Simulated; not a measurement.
## Moving the knobs of a GW run on MoSO (2H monolayer (Janus))

Aim: change settings of a G0W0 run on MoSO (2H monolayer (Janus)) and see what moves.

Calculated with an electronic-structure code; G0W0 on PBE, plane waves, PAW; PAW set soft_1.

In doubt: GW ran without a cut-off Coulomb interaction for the vacuum (step 4), so the values of those runs are not to be relied on.

## Step 1: Set-up

The cell holds 3 atoms: 1 Mo, 1 O and 1 S. Cell: a = 3.000 Å, b = 3.000 Å, c = 28.800 Å, α = 90.0°, β = 90.0°, γ = 120.0°. Vacuum lies along c.

Coordinates:

```cif
data_structure
_symmetry_space_group_name_H-M 'P 1'
_symmetry_Int_Tables_number 1
_cell_length_a 3.0000
_cell_length_b 3.0000
_cell_length_c 28.8000
_cell_angle_alpha 90.000
_cell_angle_beta 90.000
_cell_angle_gamma 120.000
_cell_volume 224.48
loop_
_atom_site_label
_atom_site_type_symbol
_atom_site_fract_x
_atom_site_fract_y
_atom_site_fract_z
_atom_site_occupancy
Mo1 Mo 0.33333 0.66667 0.50833 1
O2 O 0.66667 0.33333 0.54822 1
S3 S 0.66667 0.33333 0.45178 1
```

The structure was relaxed with PBE. The runs that relaxed it are not among those shown. The Coulomb interaction is cut off across the vacuum.

## Step 2: The base run: 3×3×1 mesh, 202 empty bands, screening to 54 eV, PAW set soft_1 files

Now the one-shot GW correction: screening in the RPA, then the self-energy of the levels asked for. This step takes PAW set soft_1 files.

input.yaml

```yaml
crystal:
  lattice:
    - [3.0000149636, 0.0, 0.0]
    - [-1.5000074818, 2.5980891702, 0.0]
    - [0.0, 0.0, 28.8]
  atoms:
    - { symbol: Mo, position: [0.3333333333, 0.6666666667, 0.5083329186] }
    - { symbol: O, position: [0.6666666667, 0.3333333333, 0.5482210235] }
    - { symbol: S, position: [0.6666666667, 0.3333333333, 0.4517789765] }
  periodic: [true, true, false]
kpoints:
  mp_grid: { grid: [3, 3, 1] }
hamiltonian:
  xc: pbe
  pseudopotentials: { kind: paw, paw: { folder: soft_1 } }
scf:
  occupations: { method: fixed }
gw:
  n_empty_bands: 202
  ecut_chi: 54.0
  qp_bands: [v2, c2]
  qp_kpoints: band_edges
  screening: { model: contour_deformation }
```

Started as:

```console
$ dft run input.yaml --threads 4 --pin off --max-ram 17510MiB --backend cpu --events-out ev --progress --plain --runs-dir out
```

Numbers of over 12 decimals in the logs are rounded to 6 here.

Log:

```text
Engine: dft, aarch64-unknown-linux-gnu
Pseudopotentials: kind: paw
Pseudopotential: Mo, paw, valence charge 14, recommended cutoff 420 eV (normal), soft_1/Mo.paw
Pseudopotential: O, paw, valence charge 6, recommended cutoff 420 eV (normal), soft_1/O.paw
Pseudopotential: S, paw, valence charge 6, recommended cutoff 420 eV (normal), soft_1/S.paw
Functional definition: PBE
  parameter kappa = 0.804
  parameter beta = 0.066725
  exchange = pbe_x(kappa = kappa, mu = beta*pi^2/3)
  correlation = pbe_c(beta = beta)
Crystal: 3 atoms, lattice volume = 224.476 Å³
Basis set: ecut = 420 eV, 4249 PW (Γ)
Bands: 17, of which v1, the nominal top of the filled ones, is band 13 counted from 1 (12 counted from 0)
Symmetry: 6 space group operations
Space group: P3m1 (ITA 156), of the structure as read, at distance tolerance 6.1e-5 Å
k-points: 3 of 9 (time reversal used)
Non-local potential: Mo, projectors of the file, l = 0: 3, l = 1: 2, l = 2: 2, l = 3: 1
Non-local potential: O, projectors of the file, l = 0: 2, l = 1: 2, l = 2: 1
Non-local potential: S, projectors of the file, l = 0: 2, l = 1: 2, l = 2: 1
PAW form: soft (Blöchl's): semilocal exchange-correlation on the pseudo side does not see the compensation charge
PAW one-centre angular grid: Mo, 590 points (default); XC on 64 Gauss nodes
PAW one-centre angular grid: O, 110 points (default); XC on 64 Gauss nodes
PAW one-centre angular grid: S, 110 points (default); XC on 64 Gauss nodes
Initial density: superposition of atomic densities (neutral atoms: chi_scale 0, normalization atom)
Initial wavefunctions: pseudopotential atomic-orbital guess
Functional: x = pbe(κ = 0.804, μ = 0.219515), c = pbe(β = 0.066725)
SCF iter   1: F=—  HF=-6430.211354 eV  |F-HF|=—  |Δ(HF+E_count)|=         —  Δρ=7.05e-2  dr2=1.41e1  ethr=3.10e-3  ⟨swp⟩=8.0  Hψ=352  notcnv=0  defer=6
preconditioner: auto → none  [insulator: Δε(μ)=2.112 eV  Ē_g=10.988 eV  n_scr=16 (ndim 8)  ℏωp=10.5 eV  f_vac=0.774  ε∞_Penn≈1.9]
SCF iter   2: F=—  HF=-6433.783220 eV  |F-HF|=—  |Δ(HF+E_count)|=    3.57e0  Δρ=1.35e-1  dr2=6.65e1  ethr=3.10e-3  ⟨swp⟩=7.7  Hψ=253  notcnv=0  defer=5  recentre
SCF iter   3: F=—  HF=-6427.910475 eV  |F-HF|=—  |Δ(HF+E_count)|=    5.87e0  Δρ=3.30e-2  dr2=5.62e0  ethr=3.10e-3  ⟨swp⟩=5.3  Hψ=205  notcnv=0  defer=4
SCF iter   4: F=—  HF=-6427.188221 eV  |F-HF|=—  |Δ(HF+E_count)|=   7.22e-1  Δρ=1.85e-2  dr2=1.11e0  ethr=3.10e-3  ⟨swp⟩=5.0  Hψ=142  notcnv=0  defer=6
SCF iter   5: F=—  HF=-6427.010153 eV  |F-HF|=—  |Δ(HF+E_count)|=   1.78e-1  Δρ=9.34e-3  dr2=7.83e-2  ethr=3.10e-3  ⟨swp⟩=4.0  Hψ=132  notcnv=0  defer=6
SCF iter   6: F=—  HF=-6427.011041 eV  |F-HF|=—  |Δ(HF+E_count)|=   8.87e-4  Δρ=3.79e-3  dr2=9.68e-2  ethr=3.01e-4  ⟨swp⟩=3.7  Hψ=133  notcnv=0  defer=6
[...]
SCF iter  12: F=-6426.997720 eV  HF=-6426.997720 eV  |F-HF|=6.12e-8  |Δ(HF+E_count)|=   2.74e-8  Δρ=2.57e-6  dr2=6.83e-8  ethr=3.85e-10  ⟨swp⟩=13.3  Hψ=338  notcnv=0
SCF 1 converged in 12 iterations: F = -6426.997720 eV  dr2 = 6.83e-8
[...]
NSCF: frozen V_eff on 3 k-points
G₀W₀ screening: q 1/3
[... further progress lines ...]
NSCF: frozen V_eff on 1 k-points
SCF converged after 12 iterations
Free energy (F): -6426.997720 eV
Harris-Foulkes:  -6426.997720 eV  (|F-HF|=6.12e-8)
Internal energy: -6426.997720 eV  (E = F + TS)
E sigma→0 (E₀):  -6426.997720 eV
Fermi energy:    -5.803767 eV
--- Per-component energies (eV) ---
  E_band       = -610.555258
  E_kinetic    = 694.928794
  E_local      = -48305.035239  (includes V_loc(G=0)·N_el)
  E_nonlocal   = 233.786557
  E_hartree    = 23684.967839
  E_xc         = -336.513624
  E_vxc        = -393.506944  (∫ρ·V_xc dr)
  E_paw        = -3981.645771  (= ΣΔE_a)
  E_vpaw       = -210.637981  (= ΣTr[D̂ρ^β])
  E_aug_tail   = 0.000819  (compensation charges beyond the density's cutoff)
  E_ewald      = 21582.512904
  E_smearing   = -0.000000  (= −TS)
  E_closure    = -0.000000  (closes the sum)
  Σ components = -6426.997720   (vs F -6426.997720, Δ=0.00e0)
--- Band table (eV) ---
  k-point 0: bands = [... 9 lower, -9.0796, -8.0239, -8.0239, -5.8038, -3.7575, -3.7575, -3.2094, -3.2094]
  k-point 1: bands = [... 9 lower, -10.5225, -8.6120, -8.2348, -7.1833, -4.0671, -3.8387, -2.8690, -2.0709]
  k-point 2: bands = [... 9 lower, -10.5748, -9.6479, -8.8547, -6.8066, -4.7046, -3.0485, -2.4812, -1.8264]
--- G₀W₀: contour deformation, 7 samples at zero and on the imaginary axis and 1 off it, 9 q-points, 202 empty bands' worth ---
  eigenvalues of the whole cell's RPA ε∞ on this k-mesh (on a slab, of 1 + 4πα/V) = 1.1451, 3.9609, 3.9609; static W/v taken at q = 0 is 0.457976
  bands read: the sum over 215 bands ends inside a degenerate multiplet in 1 slot, whose members it reads at an even weight; the widest, k=0: bands 215 to 216 (counted from 1) at 1/2 each
  gw.qp_kpoints: band_edges: 3 of 3 stored k-points solved, in 1 pass; an edge of the gap read off the rows below is read off those points alone
    ik  band        ε_KS         Σx   Σc(E_QP)       V_xc       Z   E_QP_lin       E_QP  E_QP is
     0    12     -8.0239   -21.2089     2.2206   -19.2027  0.7088    -7.8146    -7.8094  root
     0    13     -5.8038   -21.7439     1.9888   -20.0022  0.6997    -5.5582    -5.5566  root
     0    14     -3.7575   -16.4170    -4.2368   -21.6818  0.6994    -2.6757    -2.7294  root
     0    15     -3.7575   -16.4170    -4.2368   -21.6818  0.6994    -2.6757    -2.7294  root
     1    12     -8.2348   -20.7257     2.6205   -18.1926  0.7021    -8.1473    -8.1475  root
     1    13     -7.1833   -21.3145     2.2772   -19.2012  0.6962    -7.0202    -7.0193  root
     1    14     -4.0671   -14.6377    -4.0986   -19.5718  0.7031    -3.1970    -3.2316  root
     1    15     -3.8387   -16.1266    -4.3273   -21.4439  0.6981    -2.7992    -2.8487  root
     2    12     -8.8547   -22.7722     3.9676   -18.8350  0.6679    -8.8243    -8.8242  root
     2    13     -6.8066   -20.6272     1.4455   -19.4363  0.7068    -6.5539    -6.5521  root
     2    14     -4.7046   -16.0160    -4.1583   -21.1025  0.6974    -3.7284    -3.7764  root
     2    15     -3.0485   -14.1008    -4.4501   -19.4343  0.6951    -2.1319    -2.1651  root
```

It took 9.9 s on 4 threads of Arm Neoverse V2, shared host; peak memory 1.1 GiB.

The column dr2 measures how far the density is from self-consistency, as an energy; F and HF (Harris–Foulkes) agree once it is small.

Numbers from this step:

| Quantity | Value |
| --- | --- |
| bands summed | 215 |
| plane waves in the screening matrix | 197 |
| q-points in the mesh | 9 |
| G0W0 gap on the mesh | 1.780 eV |
| k of the valence top | 0, 0, 0 |
| k of the conduction bottom | 0.3333, 0.3333, 0 |
| starting gap on the mesh | 1.099 eV |
| Z at the valence top | 0.6997 |
| Z at the conduction bottom | 0.6974 |
| least direct G0W0 gap on the computed points | 2.776 eV |

The gap on the mesh goes from 1.10 eV to 1.78 eV, a correction of +0.68 eV. Between the two edge states, bare exchange in place of the xc potential would open the gap by 6.83 eV, and correlation takes back 6.15 eV.

## Step 3: Variant: taller cell

The cell differs from the one that the last finished run ended in (c 28.800 → 40.800 Å).

input.yaml, the sections that differ from step 2:

```yaml
crystal:
  lattice:
    - [3.0000149636, 0.0, 0.0]
    - [-1.5000074818, 2.5980891702, 0.0]
    - [0.0, 0.0, 40.8]
  atoms:
    - { symbol: Mo, position: [0.3333333333, 0.6666666667, 0.5058820602] }
    - { symbol: O, position: [0.6666666667, 0.3333333333, 0.5340383696] }
    - { symbol: S, position: [0.6666666667, 0.3333333333, 0.4659616304] }
  periodic: [true, true, false]
gw:
  n_empty_bands: 286
  ecut_chi: 54.0
  qp_bands: [v2, c2]
  qp_kpoints: band_edges
  screening: { model: contour_deformation }
# kpoints, hamiltonian, scf: as in step 2
```

Log:

```text
[...]
Crystal: 3 atoms, lattice volume = 318.008 Å³
Basis set: ecut = 420 eV, 6029 PW (Γ)
Bands: 17, of which v1, the nominal top of the filled ones, is band 13 counted from 1 (12 counted from 0)
Symmetry: 6 space group operations
[...]
k-points: 3 of 9 (time reversal used)
[...]
SCF iter   1: F=—  HF=-6430.211856 eV  |F-HF|=—  |Δ(HF+E_count)|=         —  Δρ=5.93e-2  dr2=1.41e1  ethr=3.10e-3  ⟨swp⟩=8.0  Hψ=362  notcnv=0  defer=6
[...]
SCF iter  12: F=-6426.997610 eV  HF=-6426.997610 eV  |F-HF|=1.42e-8  |Δ(HF+E_count)|=   7.73e-8  Δρ=1.24e-6  dr2=1.51e-8  ethr=3.85e-10  ⟨swp⟩=12.0  Hψ=297  notcnv=0
SCF 1 converged in 12 iterations: F = -6426.997610 eV  dr2 = 1.51e-8
[...]
NSCF: frozen V_eff on 3 k-points
G₀W₀ screening: q 1/3
[... further progress lines ...]
[...]
SCF converged after 12 iterations
Free energy (F): -6426.997610 eV
[...]
Internal energy: -6426.997610 eV  (E = F + TS)
E sigma→0 (E₀):  -6426.997610 eV
Fermi energy:    -5.803608 eV
[...]
--- Band table (eV) ---
  k-point 0: bands = [... 9 lower, -9.0794, -8.0236, -8.0236, -5.8036, -3.7573, -3.7573, -3.2093, -3.2093]
  k-point 1: bands = [... 9 lower, -10.5224, -8.6118, -8.2346, -7.1831, -4.0669, -3.8385, -2.8688, -2.0707]
  k-point 2: bands = [... 9 lower, -10.5746, -9.6478, -8.8545, -6.8064, -4.7044, -3.0483, -2.4810, -1.8262]
[...]
0    12     -8.0236   -21.2088     2.2201   -19.2027  0.7090    -7.8150    -7.8096  root
     0    13     -5.8036   -21.7438     1.9872   -20.0022  0.6998    -5.5595    -5.5580  root
     0    14     -3.7573   -16.4170    -4.2395   -21.6819  0.6994    -2.6786    -2.7319  root
     0    15     -3.7573   -16.4170    -4.2395   -21.6819  0.6994    -2.6786    -2.7319  root
     1    12     -8.2346   -20.7257     2.6199   -18.1925  0.7021    -8.1476    -8.1478  root
     1    13     -7.1831   -21.3144     2.2749   -19.2012  0.6962    -7.0221    -7.0213  root
     1    14     -4.0669   -14.6377    -4.1001   -19.5718  0.7032    -3.1984    -3.2329  root
     1    15     -3.8385   -16.1266    -4.3293   -21.4439  0.6981    -2.8013    -2.8505  root
     2    12     -8.8545   -22.7722     3.9676   -18.8349  0.6680    -8.8243    -8.8242  root
     2    13     -6.8064   -20.6272     1.4428   -19.4363  0.7067    -6.5563    -6.5544  root
     2    14     -4.7044   -16.0160    -4.1596   -21.1025  0.6975    -3.7297    -3.7775  root
     2    15     -3.0483   -14.1007    -4.4526   -19.4343  0.6952    -2.1345    -2.1674  root
```

Run time: 23 s. Hardware: 4 threads; peak memory 1.8 GiB.

The G0W0 gap on the mesh is 1.781 eV.

Against the base:

```
        setting  base  variant
    empty bands   202      286
cell height (Å)  28.8     40.8
```

```
                                    quantity  variant   base
                    starting gap on the mesh    1.099  1.099
                        G0W0 gap on the mesh    1.781  1.780
least direct G0W0 gap on the computed points    2.777  2.776
                        Z at the valence top    0.700  0.700
                  Z at the conduction bottom    0.697  0.697
```

## Step 4: Variant: repeated sheets, Coulomb interaction not cut

The cell differs from the one that the last finished run ended in (c 40.800 → 18.800 Å).

input.yaml, the sections that differ from step 3:

```yaml
crystal:
  lattice:
    - [3.0000149636, 0.0, 0.0]
    - [-1.5000074818, 2.5980891702, 0.0]
    - [0.0, 0.0, 18.8]
  atoms:
    - { symbol: Mo, position: [0.3333333333, 0.6666666667, 0.5127653222] }
    - { symbol: O, position: [0.6666666667, 0.3333333333, 0.5738705042] }
    - { symbol: S, position: [0.6666666667, 0.3333333333, 0.4261294958] }
  periodic: [true, true, true]
gw:
  n_empty_bands: 132
  ecut_chi: 54.0
  qp_bands: [v2, c2]
  qp_kpoints: band_edges
  screening: { model: contour_deformation }
# kpoints, hamiltonian, scf: as in step 3
```

Log:

```text
[...]
Crystal: 3 atoms, lattice volume = 146.533 Å³
Basis set: ecut = 420 eV, 2751 PW (Γ)
Bands: 17, of which v1, the nominal top of the filled ones, is band 13 counted from 1 (12 counted from 0)
Symmetry: 6 space group operations
[...]
k-points: 3 of 9 (time reversal used)
[...]
SCF iter   1: F=—  HF=-6430.213153 eV  |F-HF|=—  |Δ(HF+E_count)|=         —  Δρ=8.73e-2  dr2=1.41e1  ethr=3.10e-3  ⟨swp⟩=6.0  Hψ=291  notcnv=0  defer=6
[...]
SCF iter  12: F=-6427.002860 eV  HF=-6427.002860 eV  |F-HF|=1.55e-8  |Δ(HF+E_count)|=   2.29e-8  Δρ=3.64e-6  dr2=1.80e-8  ethr=3.85e-10  ⟨swp⟩=6.3  Hψ=238  notcnv=0
SCF 1 converged in 12 iterations: F = -6427.002860 eV  dr2 = 1.80e-8
[...]
G₀W₀ screening: q 1/3
[... further progress lines ...]
[...]
SCF converged after 12 iterations
Free energy (F): -6427.002860 eV
[...]
Internal energy: -6427.002860 eV  (E = F + TS)
E sigma→0 (E₀):  -6427.002860 eV
Fermi energy:    -0.655258 eV
[...]
--- Band table (eV) ---
  k-point 0: bands = [... 9 lower, -3.9136, -2.8651, -2.8651, -0.6553, 1.3949, 1.3949, 1.9540, 1.9540]
  k-point 1: bands = [... 9 lower, -5.3759, -3.4481, -3.0740, -2.0336, 1.0976, 1.3191, 2.2851, 3.0871]
  k-point 2: bands = [... 9 lower, -5.4212, -4.5009, -3.6993, -1.6494, 0.4516, 2.1151, 2.6736, 3.3359]
[...]
0    12     -2.8651   -21.3095     2.3311   -19.2049  0.7135    -2.6424    -2.6386  root
     0    13     -0.6553   -21.8065     2.0885   -19.9898  0.7009    -0.3852    -0.3834  root
     0    14      1.3949   -16.3676    -4.2731   -21.6833  0.7005     2.4904     2.4375  root
     0    15      1.3949   -16.3676    -4.2731   -21.6833  0.7005     2.4904     2.4375  root
     1    12     -3.0740   -20.8123     2.7201   -18.1932  0.7020    -2.9730    -2.9730  root
     1    13     -2.0336   -21.3524     2.3683   -19.1895  0.6971    -1.8293    -1.8281  root
     1    14      1.0976   -14.5806    -4.1538   -19.6062  0.7039     2.0061     1.9695  root
     1    15      1.3191   -16.0873    -4.3576   -21.4489  0.6991     2.3713     2.3230  root
     2    12     -3.6993   -22.8344     4.0572   -18.8035  0.6692    -3.6731    -3.6730  root
     2    13     -1.6494   -20.6883     1.5492   -19.4402  0.7081    -1.3506    -1.3484  root
     2    14      0.4516   -15.9807    -4.1820   -21.0988  0.6986     1.4343     1.3877  root
     2    15      2.1151   -14.0107    -4.5147   -19.4516  0.6959     3.0799     3.0414  root
```

The job ended after 3.7 s (4 threads; peak memory 0.62 GiB).

Against the base:

```
        setting               base  variant
    empty bands                202      132
cell height (Å)               28.8     18.8
Coulomb cut-off  across the vacuum     none
```

```
                                    quantity  variant   base
                    starting gap on the mesh    1.107  1.099
                        G0W0 gap on the mesh    1.771  1.780
least direct G0W0 gap on the computed points    2.736  2.776
                        Z at the valence top    0.701  0.700
                  Z at the conduction bottom    0.699  0.697
```

## Step 5: Results

| Item | Value |
| --- | --- |
| base | 1.78 eV, 9.9 s |
| taller cell | 1.78 eV, 23 s |
| repeated sheets, Coulomb interaction not cut | 1.77 eV, 3.7 s |

Taller cell: the gap moves by +0.0003 eV and the time by a factor of 2.3. The variant differs from the base in empty bands and cell height together, so the change can't be laid to one of them. Repeated sheets, Coulomb interaction not cut: the gap moves by −0.01 eV and the time by a factor of 0.38; such settings are too crude to quote. The variant differs from the base in empty bands, cell height and Coulomb cut-off together, so the change can't be laid to one of them. All runs here use a coarse mesh and modest cutoffs; they test settings and are not final values. Mesh or cutoff lie under what a gap needs, so these runs test behaviour and cost; their gaps are not to be quoted. The mesh in the plane is coarse for a sheet; gap and any exciton binding can still move on denser ones. The many-body steps are scalar-relativistic: spin-orbit coupling is not in them.

[Paths, hosts, dates, memory and timing lines, banners, echoed tables and standing remarks are left out of the program output.]

[Logs are printed without paths, hosts, clocks, repeated set-up lines and the standing remarks that a program may print on its own settings, such as how far it seeks lower states.]

[Runs of the session that timed out or met a known fault of the program may be left out.]

[Cells called generated may have been cut or substituted from an entry of the Crystallography Open Database or the Materials Project.]

[Hosts, paths, dates, database ids (printed as entryN), source tags and the programs' standing remarks are cut or masked in the printed files.]
